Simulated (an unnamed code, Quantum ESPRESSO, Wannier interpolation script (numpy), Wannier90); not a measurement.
## free-standing square V monolayer, spacing 2.546 A: anisotropy of the anomalous Hall effect

Aim: see how the Hall vector of free-standing square V monolayer, spacing 2.546 A follows the direction of the moments.

Calculated with the unnamed code; PBE, plane waves, spinors with spin–orbit coupling; Wannier interpolation.

This is a report of a sequence of runs, with most program output left out.

### Step 1. Starting point

The cell holds 1 atom: 1 V. Its edges and angles: a = 2.546 Å, b = 2.546 Å, c = 14.000 Å, α = 90.0°, β = 90.0°, γ = 90.0°. model lattice. Vacuum lies along c.

 

### Step 2. The state with spin–orbit coupling, the unnamed code

Without spin–orbit coupling the anomalous Hall conductivity of a collinear magnet vanishes, so the run uses two-component states. It also sets the energy scale for the windows of the Wannier step. With the coupling on, the direction of the moments lowers the symmetry and decides which components may be finite. A path through the zone is solved too, as a test for the model.

Starting order: parallel moments, majority spin along (0.00, 0.00, 1.00).

The input, input.yaml:

```yaml
crystal:
  lattice:
    - [2.546, 0.0, 0.0]
    - [0.0, 2.546, 0.0]
    - [0.0, 0.0, 14.0]
  atoms:
    - { symbol: V, position: [0.0, 0.0, 0.5], spin: 1.5, spin_axis: [0.0, 0.0, 1.0] }
kpoints:
  mp_grid: { grid: [8, 8, 1] }
  band_path:
    path: [[0.0, 0.0, 0.0], [0.0, 0.5, 0.0], [0.5, 0.5, 0.0], [0.0, 0.0, 0.0]]
    npoints: 15
scf:
  occupations: { method: fermi_dirac, width: 0.05 }
  n_extra_bands: 15
  max_iter: 120
hamiltonian:
  xc: pbe
  pseudopotentials: { kind: nc_fr }
magnetization:
  noncollinear: true
  spin_orbit: true
basis:
  ecutwfc: 910.0
output:
  write_bands: true
  eigenvalues: true
checkpoint:
  write: ck
```

Run with:

```sh
$ dft run input.yaml --threads 2 --pin off --max-ram 6144MiB --backend cpu --events-out ev --progress --plain --runs-dir out
```

Run time: 42 s. Hardware: 2 threads of Arm Neoverse V2, shared host; peak memory 0.68 GiB.

This step gave:

* Fermi energy: -1.159 eV
* magnetization: 1.209 μB

The run ends ferromagnetic, in the typed pattern.

The cutoff lies under the one recommended for these potentials, to save time; total energies need not be converged at it.

### Step 3. The Wannier set

Hall sums need up to millions of k-points, far too many to solve directly. Wannier functions carry the Hamiltonian from a coarse mesh to any point. States in the frozen window are kept exactly on the mesh, and the wide outer window gives the s and p orbitals states to project on.

Trial orbitals: V 4s, V 4p and V 3d (18 spinor functions). The windows are counted from the Fermi energy of the run before: outer to 38.0 eV above it, frozen to 3.0 eV.

input.yaml, the sections that differ from step 2:

```yaml
kpoints:
  mp_grid: { grid: [8, 8, 1] }
checkpoint:
  read: ck
  post_process_only: true
output:
  wannier:
    kmesh: [5, 5, 1]
    projections:
      - { species: V, l: s, shell: 4 }
      - { species: V, l: p, shell: 4 }
      - { species: V, l: d, shell: 3 }
    seedname: w
    disentanglement:
      window: [-5.79, 36.84]
      frozen_window: [-5.79, 1.84]
      conv_tol: 1.0e-07
      mix: 0.5
    minimise: true
    conv_tol: 1.0e-05
    max_iter: 1500
    write_tb: true
    ahc: { kmesh: [20, 20, 1], sigma_tolerance_s_per_cm: 10.0 }
# crystal, scf, hamiltonian, magnetization, basis: as in step 2
```

It took 1.8 min on 2 threads; peak memory 0.97 GiB; 3.6 min of CPU time.

Numbers from this step:

| Item | Value |
| --- | --- |
| gauge-invariant spread | 16.17 Å² |
| total spread | 20.20 Å² |
| line searches of the spread | 50 |
| subspace iterations | 73 |
| mean miss of frozen states between mesh points | 0.02461 eV |

The run warns that some states missed the solver's threshold; the test on the path below shows whether that reached the model.

### Step 4. Berry-phase sums

Now the model is summed over the zone. Several meshes show the convergence; the finer ones use the symmetry of the state to skip equivalent points.

A script picks the subspace from the projections, lowers the spread by a short descent, and takes spin and orbital operators from the orthonormalised projections. Pairs of states closer than 0.02 eV are damped in the spin and orbital sums (the key broadening serves the optics alone). Meshes are rounded to multiples of the Wannier mesh, and the results are averaged over the point group, which imposes its zeros and equalities. The tops of the windows are set anew from the energies on the Wannier mesh. The cell holds 14.0 Å along the normal, vacuum included. Logs give S/cm of that cell; tables and results give the sheet's conductance, and components with a current or field along the normal have no meaning. The axis is that of the majority spin, which the programs print as a positive magnetization.

The input, berry.in:

```
seed = w
model = projections
fermi_energy = -1.15930
temperature = 300
threads = 2
electrons = 5
moments = -0.000 -0.000 0.823
meshes = 65 65 1  135 135 1  205 205 1
reduce_mesh = true
outer_window = -5.79 36.21
frozen_window = -5.79 1.84
subspace_iterations = 15
spread_steps = 150
start = atomic
broadening = 0.1
plane = -0.5 -0.5 -0.0  1 0 0  0 1 0
plane_points = 61
node_window = 0.2
node_mesh = 14
tight_binding_limit = true
bands_file = bands.tsv
path = 0 0 0  0 0.5 0  0.5 0.5 0  0 0 0
check_window = 1.5
```

Run with:

```sh
$ python berry.py berry.in
```

Run time: 7.3 s. Hardware: 2 threads; peak memory 0.2 GiB.

Counting electrons on the dense mesh moves the Fermi energy by +25 meV from the typed one; the mesh and smearing of the self-consistent run and the miss of the model all enter. All sums of the script use the moved value.

The model follows the run's bands within 1.5 eV of the Fermi energy to 32 meV r.m.s. and 127 meV at worst, inside the 50 and 400 meV that were set as limits.

On the meshes from coarse to fine the Hall conductance at 300 K reads -0.064, -0.072 and -0.082 e²/h. The value is small, and the last step changes it by about 0.009.

On the meshes from coarse to fine the spin Hall component z:xy at 300 K reads -0.148, -0.154 and -0.158 (hbar/e) e²/h. The last step changes it by about 3 %, in the same direction as the step before and not much less, so it is still drifting.

T = 300 K, mesh [205, 205, 1]. Table of anomalous Hall conductivity, xy by shift of the Fermi energy, zero at the neutral filling:

shift of the Fermi energy (eV), anomalous Hall conductivity, xy (e²/h) and a bar from the least value:
```
    -1.50      -0.03 ################
    -1.40      -0.05 ################
    -1.35      -0.04 ################
    -1.25      -0.03 #################
    -1.20      -0.05 ################
    -1.10      -0.11 ###############
    -1.00      -0.04 ################
    -0.95       0.04 ##################
    -0.85       0.11 ###################
    -0.75       0.22 #####################
    -0.70       0.50 ##########################
    -0.60       0.73 ##############################
    -0.55       0.39 ########################
    -0.45       0.32 #######################
    -0.35       0.33 #######################
    -0.30       0.16 ####################
    -0.20       0.06 ##################
    -0.10      -0.23 #############
    -0.05      -0.32 ###########
     0.00      -0.08 ################
     0.05       0.03 ##################
     0.10      -0.21 #############
     0.20      -0.60 #######
     0.30       0.32 #######################
     0.35       0.26 ######################
     0.45      -0.10 ###############
     0.55       0.23 #####################
     0.60       0.59 ###########################
     0.70       0.46 #########################
     0.75       0.11 ###################
     0.85      -0.02 #################
     0.95       0.28 ######################
     1.00       0.24 #####################
     1.10      -0.97 
     1.20      -0.40 ##########
     1.25      -0.22 #############
     1.35      -0.16 ##############
     1.40      -0.17 ##############
     1.50      -0.68 #####
```

T = 300 K, mesh [205, 205, 1]. Table of spin Hall conductivity, z:xy by shift of the Fermi energy, zero at the neutral filling:

| shift of the Fermi energy (eV) | spin Hall conductivity, z:xy ((hbar/e) e²/h) |
| --- | --- |
| -1.50 | -0.014 |
| -1.40 | -0.021 |
| -1.35 | -0.022 |
| -1.25 | -0.025 |
| -1.20 | -0.026 |
| -1.10 | -0.028 |
| -1.00 | -0.04 |
| -0.95 | -0.046 |
| -0.85 | -0.074 |
| -0.75 | -0.18 |
| -0.70 | -0.399 |
| -0.60 | -0.385 |
| -0.55 | -0.211 |
| -0.45 | -0.117 |
| -0.35 | -0.095 |
| -0.30 | -0.081 |
| -0.20 | -0.103 |
| -0.10 | -0.269 |
| -0.05 | -0.292 |
| 0.00 | -0.158 |
| 0.05 | -0.05 |
| 0.10 | 0.006 |
| 0.20 | -0.259 |
| 0.30 | -0.311 |
| 0.35 | -0.227 |
| 0.45 | -0.08 |
| 0.55 | 0.052 |
| 0.60 | 0.146 |
| 0.70 | 0.136 |
| 0.75 | 0.078 |
| 0.85 | -0.039 |
| 0.95 | -0.138 |
| 1.00 | -0.045 |
| 1.10 | 0.386 |
| 1.20 | 0.129 |
| 1.25 | 0.046 |
| 1.35 | -0.023 |
| 1.40 | -0.032 |
| 1.50 | 0.057 |

### Step 5. Self-consistent run, the unnamed code

The moments are set along another axis, and the chain is run anew.

Starting order: parallel moments, majority spin along (1.00, 0.00, 0.00).

input.yaml, the sections that differ from step 3:

```yaml
crystal:
  lattice:
    - [2.546, 0.0, 0.0]
    - [0.0, 2.546, 0.0]
    - [0.0, 0.0, 14.0]
  atoms:
    - { symbol: V, position: [0.0, 0.0, 0.5], spin: 1.5, spin_axis: [1.0, 0.0, 0.0] }
kpoints:
  mp_grid: { grid: [8, 8, 1] }
  band_path:
    path: [[0.0, 0.0, 0.0], [0.0, 0.5, 0.0], [0.5, 0.5, 0.0], [0.0, 0.0, 0.0]]
    npoints: 15
output:
  write_bands: true
  eigenvalues: true
checkpoint:
  write: ck
# scf, hamiltonian, magnetization, basis: as in step 3
```

Run with:

```sh
$ dft run input.yaml --threads 2 --pin off --max-ram 6144MiB --backend cpu --events-out ev --progress --plain --runs-dir out
```

It took 68 s on 2 threads; peak memory 0.74 GiB.

This step gave:

* Fermi energy: -1.161 eV
* magnetization: 1.205 μB

The run ends ferromagnetic, in the typed pattern.

### Step 6. Overlaps and projections

The Wannier step is made anew for this run.

Trial orbitals: V 4s, V 4p and V 3d (18 spinor functions). The windows are counted from the Fermi energy of the run before: outer to 38.0 eV above it, frozen to 3.0 eV.

input.yaml, the sections that differ from step 5:

```yaml
kpoints:
  mp_grid: { grid: [8, 8, 1] }
checkpoint:
  read: ck
  post_process_only: true
output:
  wannier:
    kmesh: [5, 5, 1]
    projections:
      - { species: V, l: s, shell: 4 }
      - { species: V, l: p, shell: 4 }
      - { species: V, l: d, shell: 3 }
    seedname: w
    disentanglement: { window: [-5.79, 36.84], frozen_window: [-5.79, 1.84] }
# crystal, scf, hamiltonian, magnetization, basis: as in step 5
```

The job ended after 2.2 min (2 threads; peak memory 1 GiB; 4.3 min of CPU time).

The run warns that some states missed the solver's threshold; the test on the path below shows whether that reached the model.

The run wrote the overlaps, projections and energies for the next step.

### Step 7. Sums over the zone

The script again builds its own model from the overlaps and sums it.

berry.in: that of step 4 with these lines changed.

```diff
@@ -2,3 +2,3 @@
 model = projections
-fermi_energy = -1.15930
+fermi_energy = -1.16128
 temperature = 300
@@ -6,3 +6,3 @@
 electrons = 5
-moments = -0.000 -0.000 0.823
+moments = 0.821 -0.000 0.000
 meshes = 65 65 1  135 135 1  205 205 1
@@ -14,2 +14,3 @@
 start = atomic
+l_leaves_out = 2  # p shells of the metals
 broadening = 0.1
```

Run with:

```sh
$ python berry.py berry.in
```

The job ended after 10 s (2 threads; peak memory 0.2 GiB; 16 s of CPU time).

Counting electrons on the dense mesh moves the Fermi energy by +26 meV from the typed one; the mesh and smearing of the self-consistent run and the miss of the model all enter. All sums of the script use the moved value.

The model follows the run's bands within 1.5 eV of the Fermi energy to 33 meV r.m.s. and 131 meV at worst, inside the 50 and 400 meV that were set as limits.

The magnetic point group allows no Hall current in the plane, so the Hall and Nernst sums vanish at every filling.

### Step 8. The runs together

| run | Hall conductance, xy (e²/h) | miss along the path near the Fermi energy, r.m.s. (eV) | core-minutes |
| --- | --- | --- | --- |
| spin along (0.00, 0.00, 1.00) | -0.082 | 0.0323 | 5.3 |
| spin along (1.00, 0.00, 0.00) | 0 | 0.0327 | 6.9 |

### Step 9. Results

- Hall conductance, xy, spin along (0.00, 0.00, 1.00): -0.082 e²/h, in doubt
- Hall conductance, xy, spin along (1.00, 0.00, 0.00): 0 e²/h

In words: The sheet's Hall conductance is -0.082 e²/h with the spin along the normal and 0 e²/h with it in the plane, where the symmetry of this direction forbids it at every filling. In doubt for spin along (0.00, 0.00, 1.00): the Hall value (not converged in the mesh). A chain in a second program was run too; it failed a check of its levels or files and is left out. The key l_leaves_out is set in some of the runs alone, so the orbital Hall values in their logs rest on different operators. Some of the Wannier steps also ran the program's own minimisation, which adds to their cost and isn't used in the sums. The free energy is lowest for spin along (0.00, 0.00, 1.00), by 0.24 meV a cell; on these meshes that difference is a rough guide at best. Only the intrinsic part is computed; wherever there are carriers, scattering adds side-jump and skew parts of either sign. The typed magnetic state was kept; it was not shown to be the lowest, and a real sample may order otherwise. The atoms were not relaxed.

[Logs and program files are shortened in this print: banners, set-up blocks, solver, clock and traceback lines can be left out without a mark of their own.]

[Logs are printed without paths, hosts, clocks, repeated set-up lines and the standing remarks that a program may print on its own settings, such as how far it seeks lower states.]

[Hosts, paths, dates, database ids (printed as entryN), source tags and the programs' standing remarks are cut or masked in the printed files.]

[Where a cell is said to come from a database of computed structures, the database is the Materials Project.]

[Lattice constants of own cells that a recipe calls measured were typed without a cited source.]

[This study's Quantum ESPRESSO runs used version 7.5.]
